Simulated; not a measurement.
## Which site? a vacancy of C in C(110) slab, H on the bottom face (90 atoms)

Aim: make a vacancy of C at several sites of C(110) slab, H on the bottom face (90 atoms), relax each, and compare their energies.

Calculated with an electronic-structure code; Kohn-Sham DFT, PBE+D3(BJ), PAW (set soft_2), plane waves.

### 1. The starting structure

The cell holds 90 atoms: 60 C and 30 H. Cell: a = 12.611 Å, b = 10.701 Å, c = 14.151 Å, α = 90.0°, β = 90.0°, γ = 90.0°. It derives from C (diamond-structure). Diamond-structure C (a = 3.567 Å), (110) slab of 2 atomic planes, 5 x 3 surface cells, H on the broken bonds of the bottom face, 12 Å of vacuum; displaced by a Gaussian of 0.02 Å. Regions: slab, 60 atoms (60 C); hydrogen, 30 atoms (30 H). Vacuum lies along c.

Limits known from the start: The main run has no spin polarisation, so any moments at edges, vacancies or dangling bonds can't form in it. The Brillouin zone is sampled at Γ only, in a cell whose shortest periodic width is 11 Å. 79 of the 90 atoms are held fixed where they were built.

### 2. Single point at the start

A single point comes first, to see the forces before anything moves.

Input file input.yaml:

```yaml
crystal:
  lattice:
    - [12.61125, 0.0, 0.0]
    - [0.0, 10.701, 0.0]
    - [0.0, 0.0, 14.15111]
  atoms:
    - { symbol: C, position: [0.90047, 0.16544, 0.48653] }
    - { symbol: C, position: [0.99961, 0.08516, 0.48665] }
    - { symbol: C, position: [0.00217, 0.99974, 0.57556] }
    - { symbol: C, position: [0.89902, 0.25417, 0.57613] }
    - { symbol: C, position: [0.1023, 0.16843, 0.4873] }
    - { symbol: C, position: [0.19946, 0.08842, 0.48817] }
    - { symbol: C, position: [0.20217, 0.00169, 0.57627] }
    - { symbol: C, position: [0.10177, 0.24913, 0.57457] }
    - { symbol: C, position: [0.89832, 0.50317, 0.48762] }
    - { symbol: C, position: [0.00297, 0.41762, 0.48854] }
    - { symbol: C, position: [0.00086, 0.33612, 0.57691] }
    - { symbol: C, position: [0.8974, 0.58155, 0.57478] }
    - { symbol: C, position: [0.29936, 0.16766, 0.48562] }
    - { symbol: C, position: [0.40103, 0.07858, 0.48879] }
    - { symbol: C, position: [0.39908, 0.99802, 0.57838] }
    - { symbol: C, position: [0.3023, 0.25191, 0.57857] }
    - { symbol: C, position: [0.09824, 0.49744, 0.48813] }
    - { symbol: C, position: [0.19448, 0.41753, 0.48764] }
    - { symbol: C, position: [0.19832, 0.33644, 0.57312] }
    - { symbol: C, position: [0.09793, 0.58318, 0.57458] }
    - { symbol: C, position: [0.89746, 0.83285, 0.48852] }
    - { symbol: C, position: [0.00018, 0.7527, 0.48659] }
    - { symbol: C, position: [0.99795, 0.67216, 0.57684] }
    - { symbol: C, position: [0.90253, 0.91737, 0.57898] }
    - { symbol: C, position: [0.50051, 0.16808, 0.48927] }
    - { symbol: C, position: [0.60003, 0.08245, 0.48645] }
    - { symbol: C, position: [0.60192, 4.0e-05, 0.5764] }
    - { symbol: C, position: [0.4959, 0.25033, 0.57859] }
    - { symbol: C, position: [0.30223, 0.50351, 0.48505] }
    - { symbol: C, position: [0.39773, 0.41671, 0.48879] }
    - { symbol: C, position: [0.39993, 0.3341, 0.57756] }
    - { symbol: C, position: [0.30173, 0.58197, 0.57447] }
    - { symbol: C, position: [0.10058, 0.83249, 0.48609] }
    - { symbol: C, position: [0.19976, 0.75089, 0.48468] }
    - { symbol: C, position: [0.20307, 0.66462, 0.57499] }
    - { symbol: C, position: [0.09825, 0.91785, 0.57744] }
    - { symbol: C, position: [0.70085, 0.16823, 0.48484] }
    - { symbol: C, position: [0.79942, 0.08355, 0.4846] }
    - { symbol: C, position: [0.80111, 0.00214, 0.5765] }
    - { symbol: C, position: [0.70104, 0.24968, 0.57389] }
    - { symbol: C, position: [0.49747, 0.50063, 0.48673] }
    - { symbol: C, position: [0.60304, 0.41505, 0.48747] }
    - { symbol: C, position: [0.60126, 0.33574, 0.57772] }
    - { symbol: C, position: [0.49949, 0.58686, 0.57565] }
    - { symbol: C, position: [0.30021, 0.83452, 0.48825] }
    - { symbol: C, position: [0.39938, 0.74933, 0.48813] }
    - { symbol: C, position: [0.39885, 0.66805, 0.5745] }
    - { symbol: C, position: [0.30067, 0.91773, 0.57701] }
    - { symbol: C, position: [0.70075, 0.50062, 0.48569] }
    - { symbol: C, position: [0.80254, 0.42036, 0.48529] }
    - { symbol: C, position: [0.79735, 0.33323, 0.57499] }
    - { symbol: C, position: [0.70156, 0.58257, 0.57833] }
    - { symbol: C, position: [0.50041, 0.83482, 0.48601] }
    - { symbol: C, position: [0.59986, 0.75397, 0.48765] }
    - { symbol: C, position: [0.60143, 0.66876, 0.57548] }
    - { symbol: C, position: [0.49786, 0.91751, 0.57577] }
    - { symbol: C, position: [0.69965, 0.83695, 0.48729] }
    - { symbol: C, position: [0.79985, 0.74954, 0.48536] }
    - { symbol: C, position: [0.80107, 0.668, 0.57676] }
    - { symbol: C, position: [0.69978, 0.91519, 0.57596] }
    - { symbol: H, position: [0.90146, 0.22595, 0.42411] }
    - { symbol: H, position: [0.99941, 0.02718, 0.42502] }
    - { symbol: H, position: [0.0981, 0.22486, 0.426] }
    - { symbol: H, position: [0.20098, 0.02554, 0.42289] }
    - { symbol: H, position: [0.90007, 0.55789, 0.42131] }
    - { symbol: H, position: [0.00022, 0.35629, 0.42478] }
    - { symbol: H, position: [0.29899, 0.22822, 0.4248] }
    - { symbol: H, position: [0.39848, 0.02412, 0.42226] }
    - { symbol: H, position: [0.10101, 0.55931, 0.42405] }
    - { symbol: H, position: [0.2026, 0.35956, 0.42555] }
    - { symbol: H, position: [0.89732, 0.89198, 0.42289] }
    - { symbol: H, position: [0.9967, 0.69498, 0.42399] }
    - { symbol: H, position: [0.49901, 0.22466, 0.42194] }
    - { symbol: H, position: [0.5999, 0.02299, 0.42322] }
    - { symbol: H, position: [0.30002, 0.5599, 0.42217] }
    - { symbol: H, position: [0.40383, 0.35959, 0.42657] }
    - { symbol: H, position: [0.09754, 0.89927, 0.42443] }
    - { symbol: H, position: [0.20123, 0.68931, 0.42451] }
    - { symbol: H, position: [0.69856, 0.2276, 0.4223] }
    - { symbol: H, position: [0.80284, 0.02581, 0.42671] }
    - { symbol: H, position: [0.49867, 0.56079, 0.4252] }
    - { symbol: H, position: [0.60139, 0.36025, 0.42232] }
    - { symbol: H, position: [0.3013, 0.89265, 0.42599] }
    - { symbol: H, position: [0.39959, 0.69539, 0.42551] }
    - { symbol: H, position: [0.69907, 0.55912, 0.42155] }
    - { symbol: H, position: [0.80097, 0.35584, 0.42346] }
    - { symbol: H, position: [0.49859, 0.89354, 0.42419] }
    - { symbol: H, position: [0.6029, 0.68897, 0.42338] }
    - { symbol: H, position: [0.69996, 0.89137, 0.42322] }
    - { symbol: H, position: [0.80204, 0.69144, 0.42293] }
kpoints:
  mp_grid: { grid: [1, 1, 1] }
hamiltonian:
  xc: pbe
  dispersion: d3bj
scf:
  occupations: { method: fermi_dirac, width: 0.025 }
output:
  forces: true
```

Command:

```console
> dft run input.yaml --threads 4 --pin off --max-ram 8192MiB --backend cpu --events-out ev --progress --plain --runs-dir out
```

Numbers of over 12 decimals in the logs are rounded to 6 here.

The program printed:

```text
Engine: dft, aarch64-unknown-linux-gnu
Pseudopotentials: kind: paw
Pseudopotential: C, paw, valence charge 4, recommended cutoff 420 eV (normal), C.paw
Pseudopotential: H, paw, valence charge 1, recommended cutoff 420 eV (normal), H.paw
[... 5 lines on functional and potentials left out ...]
Crystal: 90 atoms, lattice volume = 1909.735 Å³
Basis set: ecut = 420 eV, 37391 PW (Γ), exchange–correlation on 180×144×192 points (8 copies of the dense FFT grid, shifted against one another)
Bands: 225, of which v1, the nominal top of the filled ones, is band 135 counted from 1 (134 counted from 0)
Symmetry: 1 space group operations
Space group: P1 (ITA 1), of the structure as read, at distance tolerance 1.2e-4 Å
k-points: 1
[... 5 lines on functional and potentials left out ...]
Initial density: superposition of atomic densities (neutral atoms: chi_scale 0, normalization atom), corrected by the library's trained network
Initial wavefunctions: pseudopotential atomic-orbital guess
Functional: x = pbe(κ = 0.804, μ = 0.219515), c = pbe(β = 0.066725)
SCF iter   1: F=—  HF=-15480.260660 eV  |F-HF|=—  |Δ(HF+E_count)|=         —  Δρ=9.38e-3  dr2=7.59e0  ethr=1.77e-3  ⟨swp⟩=8.0  Hψ=1179  notcnv=0  defer=64
preconditioner: auto → Resta (q_TF=auto, 1.969 Å⁻¹)  ε∞=2.0  [insulator: Δε(μ)=0.607 eV  Ē_g=13.790 eV  σ=0.025 eV  W_gap=1.00  n_scr=244 (ndim 8)  ℏωp=14.0 eV  f_vac=0.628  D(μ)=0.00/eV (n_scr^D=0)  ε∞_Penn≈2.0  vacuum switching on, ρ_ref=1.4e-2 e/Å³]
SCF iter   2: F=—  HF=-15478.955167 eV  |F-HF|=—  |Δ(HF+E_count)|=    1.31e0  Δρ=6.20e-3  dr2=1.55e0  ethr=1.77e-3  ⟨swp⟩=4.0  Hψ=398  notcnv=0  defer=74
SCF iter   3: F=—  HF=-15478.961887 eV  |F-HF|=—  |Δ(HF+E_count)|=   6.72e-3  Δρ=6.51e-3  dr2=3.00e0  ethr=5.73e-4  ⟨swp⟩=3.0  Hψ=225  notcnv=0  defer=11
automatic band count: iteration 3 solves 162 bands in place of 225: the levels show a gap, and the empty bands left out lie too high to hold charge; the band table lists the bands solved (type scf.n_extra_bands for more)
SCF iter   4: F=—  HF=-15478.765586 eV  |F-HF|=—  |Δ(HF+E_count)|=   1.96e-1  Δρ=2.07e-3  dr2=1.26e-1  ethr=5.73e-4  ⟨swp⟩=1.0  Hψ=187  notcnv=0  defer=11
SCF iter   5: F=—  HF=-15478.775267 eV  |F-HF|=—  |Δ(HF+E_count)|=   9.68e-3  Δρ=2.08e-3  dr2=2.67e-1  ethr=4.65e-5  ⟨swp⟩=2.0  Hψ=228  notcnv=0  defer=10
automatic band count: iteration 5 solves 161 bands in place of 162: the levels show a gap, and the empty bands left out lie too high to hold charge; the band table lists the bands solved (type scf.n_extra_bands for more)
SCF iter   6: F=—  HF=-15478.765005 eV  |F-HF|=—  |Δ(HF+E_count)|=   1.03e-2  Δρ=1.24e-3  dr2=6.29e-2  ethr=4.65e-5  ⟨swp⟩=2.0  Hψ=187  notcnv=0  defer=10
SCF iter   7: F=—  HF=-15478.760089 eV  |F-HF|=—  |Δ(HF+E_count)|=   4.92e-3  Δρ=3.58e-4  dr2=3.51e-3  ethr=2.33e-5  ⟨swp⟩=2.0  Hψ=152  notcnv=0  defer=10
SCF iter   8: F=—  HF=-15478.760157 eV  |F-HF|=—  |Δ(HF+E_count)|=   6.78e-5  Δρ=2.78e-4  dr2=3.68e-3  ethr=1.30e-6  ⟨swp⟩=2.0  Hψ=245  notcnv=0  defer=10
SCF iter   9: F=—  HF=-15478.760102 eV  |F-HF|=—  |Δ(HF+E_count)|=   5.50e-5  Δρ=1.52e-4  dr2=7.10e-4  ethr=1.30e-6  ⟨swp⟩=1.0  Hψ=151  notcnv=0  defer=10
SCF iter  10: F=—  HF=-15478.760106 eV  |F-HF|=—  |Δ(HF+E_count)|=   4.04e-6  Δρ=9.65e-5  dr2=2.34e-4  ethr=2.63e-7  ⟨swp⟩=2.0  Hψ=159  notcnv=0  defer=10
SCF iter  11: F=—  HF=-15478.760129 eV  |F-HF|=—  |Δ(HF+E_count)|=   2.33e-5  Δρ=7.48e-5  dr2=2.58e-4  ethr=8.66e-8  ⟨swp⟩=2.0  Hψ=167  notcnv=0  defer=10
SCF iter  12: F=—  HF=-15478.760128 eV  |F-HF|=—  |Δ(HF+E_count)|=   9.53e-7  Δρ=3.10e-5  dr2=1.59e-5  ethr=8.66e-8  ⟨swp⟩=1.0  Hψ=151  notcnv=0  defer=10
SCF iter  13: F=—  HF=-15478.761354 eV  |F-HF|=—  |Δ(HF+E_count)|=   1.23e-3  Δρ=1.90e-5  dr2=1.00e-5  ethr=5.90e-9  ⟨swp⟩=3.0  Hψ=275  notcnv=0  defer=10
SCF iter  14: F=—  HF=-15478.761356 eV  |F-HF|=—  |Δ(HF+E_count)|=   2.04e-6  Δρ=1.07e-5  dr2=2.67e-6  ethr=3.71e-9  ⟨swp⟩=1.0  Hψ=151  notcnv=0  defer=10
SCF iter  15: F=—  HF=-15478.761357 eV  |F-HF|=—  |Δ(HF+E_count)|=   6.94e-7  Δρ=7.31e-6  dr2=1.60e-6  ethr=9.87e-10  ⟨swp⟩=3.0  Hψ=241  notcnv=0  defer=10
SCF iter  16: F=—  HF=-15478.761357 eV  |F-HF|=—  |Δ(HF+E_count)|=   2.87e-7  Δρ=3.83e-6  dr2=7.68e-7  ethr=5.94e-10  ⟨swp⟩=2.0  Hψ=167  notcnv=0  defer=10
SCF iter  17: F=—  HF=-15478.761357 eV  |F-HF|=—  |Δ(HF+E_count)|=   1.81e-8  Δρ=1.98e-6  dr2=1.01e-7  ethr=2.85e-10  ⟨swp⟩=1.0  Hψ=151  notcnv=0  defer=10
SCF iter  18: F=-15478.761357 eV  HF=-15478.761357 eV  |F-HF|=2.62e-8  |Δ(HF+E_count)|=   2.37e-8  Δρ=1.45e-6  dr2=6.99e-8  ethr=3.70e-11  ⟨swp⟩=3.0  Hψ=435  notcnv=0
SCF 1 converged in 18 iterations: F = -15478.761357 eV  dr2 = 6.99e-8
  greatest PAW one-centre occupation: 0.657 electrons in one spin orbital (limit 2), on the C atom at site 16 (counted from 0), in its partial waves of l = 0
SCF converged after 18 iterations
Free energy (F): -15478.761357 eV
Harris-Foulkes:  -15478.761357 eV  (|F-HF|=2.62e-8)
Internal energy: -15478.761353 eV  (E = F + TS)
E sigma→0 (E₀):  -15478.761355 eV
Entropy (-TS):   -0.000005 eV (-0.000 meV/atom)
Fermi energy:    -1.057175 eV
--- Per-component energies (eV) ---
  E_band       = -2446.247789
  E_kinetic    = 5759.189898
  E_local      = -77250.175110  (includes V_loc(G=0)·N_el)
  E_nonlocal   = 1649.925249
  E_hartree    = 35837.677966
  E_xc         = -3119.395898
  E_vxc        = -3876.462117  (∫ρ·V_xc dr)
  E_paw        = -5957.136663  (= ΣΔE_a)
  E_vpaw       = -404.055926  (= ΣTr[D̂ρ^β])
  E_aug_tail   = -0.040726  (compensation charges beyond the density's cutoff)
  E_ewald      = 27608.823107
  E_disp       = -7.629176  (pairwise vdW)
  E_smearing   = -0.000005  (= −TS)
  E_closure    = 0.000000  (closes the sum)
  Σ components = -15478.761357   (vs F -15478.761357, Δ=0.00e0)
--- Forces (eV/Å), atoms counted from 1 ---
  atom   1  C     -0.25116125    -1.24103655     2.22017014
  atom   2  C      0.73031396     2.27069244     2.84098957
  atom   3  C     -0.42407103    -4.02158419    -1.25661780
  atom   4  C      0.26953498     3.63226321    -1.79726764
  atom   5  C     -1.41775351    -3.02652490     2.29818663
  atom   6  C      0.77635105     0.22214735     0.66946335
  atom   7  C     -0.72982951    -4.26570847    -1.65842177
  atom   8  C     -0.55327803     5.11958407    -0.69292955
  atom   9  C      1.49102977    -3.06598048     0.79512723
  atom  10  C     -2.29162195     1.68706651     0.93159189
  atom  11  C     -0.42743809    -4.87782734    -1.34436675
  atom  12  C      0.73941106     5.81672165    -0.62025919
  atom  13  C      0.84921152    -2.53007867     3.32174531
  atom  14  C     -0.66999035     4.06634332     1.11972306
[...]
atom  89  H      0.02075759     0.60794268    -0.71852099
  atom  90  H     -0.10534748    -0.31495031    -0.62603959
  max |Σ_I F_I| component: 8.92e-4 eV/Å
```

It took 12 s on 4 threads of Arm Neoverse V2, shared host; peak memory 1.5 GiB; 47 s of CPU time.

The r.m.s. force at the start is 2.0 eV/Å.

### 3. Relaxation

With the cell held, the atoms are moved downhill towards a nearby minimum.

Input file input.yaml:

```yaml
crystal:
  lattice:
    - [12.61125, 0.0, 0.0]
    - [0.0, 10.701, 0.0]
    - [0.0, 0.0, 14.15111]
  atoms:
    [... the 90 atom lines of step 2 ...]
kpoints:
  mp_grid: { grid: [1, 1, 1] }
hamiltonian:
  xc: pbe
  dispersion: d3bj
scf:
  occupations: { method: fermi_dirac, width: 0.025 }
output:
  forces: true
relax:
  f_tol: 0.05
  max_steps: 120
  constraints:
    - { sites: [0, 1, 2, 3, 4, 5, 6, 7, 8, 9, 11, 12, 13, 16, 17, 18, 19, 20, 21, 24, 25, 26, 28, 29, 31, 32, 33, 34, 36, 37, 38, 39, 40, 41, 43, 44, 45, 46, 48, 49, 50, 52, 53, 54, 55, 56, 57, 58, 59, 60, 61, 62, 63, 64, 65, 66, 67, 68, 69, 70, 71, 72, 73, 74, 75, 76, 77, 78, 79, 80, 81, 82, 83, 84, 85, 86, 87, 88, 89], fix: xyz }
```

The program printed:

```text
[...]
Crystal: 90 atoms, lattice volume = 1909.735 Å³
Basis set: ecut = 420 eV, 37391 PW (Γ), exchange–correlation on 180×144×192 points (8 copies of the dense FFT grid, shifted against one another)
Bands: 225, of which v1, the nominal top of the filled ones, is band 135 counted from 1 (134 counted from 0)
Symmetry: 1 space group operations
[...]
k-points: 1
[...]
SCF iter   1: F=—  HF=-15480.260656 eV  |F-HF|=—  |Δ(HF+E_count)|=         —  Δρ=9.38e-3  dr2=7.59e0  ethr=1.77e-3  ⟨swp⟩=8.0  Hψ=1179  notcnv=0  defer=64
[...]
SCF iter  11: F=—  HF=-15478.761343 eV  |F-HF|=—  |Δ(HF+E_count)|=   5.22e-5  Δρ=7.81e-5  dr2=2.90e-4  ethr=8.30e-8  ⟨swp⟩=2.0  Hψ=169  notcnv=0  defer=74
SCF iter  12: F=-15478.761350 eV  HF=-15478.761347 eV  |F-HF|=2.69e-6  |Δ(HF+E_count)|=   3.82e-6  Δρ=2.94e-5  dr2=1.49e-5  ethr=2.31e-8  ⟨swp⟩=3.0  Hψ=628  notcnv=0
SCF 1 converged in 12 iterations: F = -15478.761350 eV  dr2 = 1.49e-5
[...]
relax step   1: F+E_penalty+E_count = -15478.76134965 eV  Δ(F+E_penalty+E_count) = +0.000e0 eV  max|allowed force component| = 5.604e0 eV/Å  Δτ_max = 0.0000 Å  (12 SCF iters, dr2 threshold 6.25e-5 eV, accepted)
[...]
relax step   2: F+E_penalty+E_count = -15484.05175794 eV  Δ(F+E_penalty+E_count) = -5.290e0 eV  max|allowed force component| = 2.835e0 eV/Å  Δτ_max = 0.1761 Å  (10 SCF iters, dr2 threshold 1.00e-4 eV, accepted)
[...]
relax step   3: F+E_penalty+E_count = -15485.29369675 eV  Δ(F+E_penalty+E_count) = -1.242e0 eV  max|allowed force component| = 6.569e-1 eV/Å  Δτ_max = 0.1657 Å  (10 SCF iters, dr2 threshold 1.00e-4 eV, accepted)
relax step   4: F+E_penalty+E_count = -15485.35277265 eV  Δ(F+E_penalty+E_count) = -5.908e-2 eV  max|allowed force component| = 3.764e-1 eV/Å  Δτ_max = 0.0489 Å  (9 SCF iters, dr2 threshold 2.70e-5 eV, accepted)
relax step   5: F+E_penalty+E_count = -15485.36607751 eV  Δ(F+E_penalty+E_count) = -1.330e-2 eV  max|allowed force component| = 1.521e-2 eV/Å  Δτ_max = 0.0144 Å  (9 SCF iters, dr2 threshold 8.85e-6 eV, accepted)
[...]
relax step   6: F+E_penalty+E_count = -15485.36607864 eV  Δ(F+E_penalty+E_count) = -1.131e-6 eV  max|allowed force component| = 1.540e-2 eV/Å  Δτ_max = 0.0000 Å  (5 SCF iters, accepted)
SCF converged after 5 iterations
Free energy (F): -15485.366079 eV
[...]
Internal energy: -15485.365738 eV  (E = F + TS)
E sigma→0 (E₀):  -15485.365908 eV
Entropy (-TS):   -0.000341 eV (-0.004 meV/atom)
Fermi energy:    -0.746239 eV
[...]
Σ components = -15485.366079   (vs F -15485.366079, Δ=0.00e0)
--- Forces (eV/Å), atoms counted from 1 ---
  atom   1  C     -0.66729964    -1.79719246     2.09252821
  atom   2  C      0.74491431     3.33165989     2.60686645
  atom   3  C     -0.15431961    -1.58082137    -2.48734082
  atom   4  C     -0.48051169     1.82647729    -2.55293731
[...]
atom  90  H     -0.10765070    -0.30784940    -0.65708610
  max |Σ_I F_I| component: 6.69e-5 eV/Å
--- Relaxed structure (6 steps of the walk, 6 accepted, 0 SCFs on fresh bases) ---
  F+E_penalty+E_count = -15485.36607864 eV   max|allowed force component| = 1.540e-2 eV/Å
  atoms:
    - { symbol: C, position: [0.900470, 0.16544, 0.486530] }
    - { symbol: C, position: [0.99961, 0.08516, 0.48665] }
    - { symbol: C, position: [0.00217, 0.99974, 0.57556] }
    - { symbol: C, position: [0.89902, 0.25417, 0.576130] }
[...]
- { symbol: H, position: [0.80204, 0.69144, 0.42293] }
```

Wall time 45 s (4 threads); peak memory 1.6 GiB.

The relaxation converged after 6 steps, 6.60 eV below its start, with a largest force component of 0.015 eV/Å on the free atoms.

[end of part 1 of 3]

[Logs are printed without paths, hosts, clocks, repeated set-up lines and the standing remarks that a program may print on its own settings, such as how far it seeks lower states.]

[Hosts, paths, dates, database ids (printed as entryN), source tags and the programs' standing remarks are cut or masked in the printed files.]
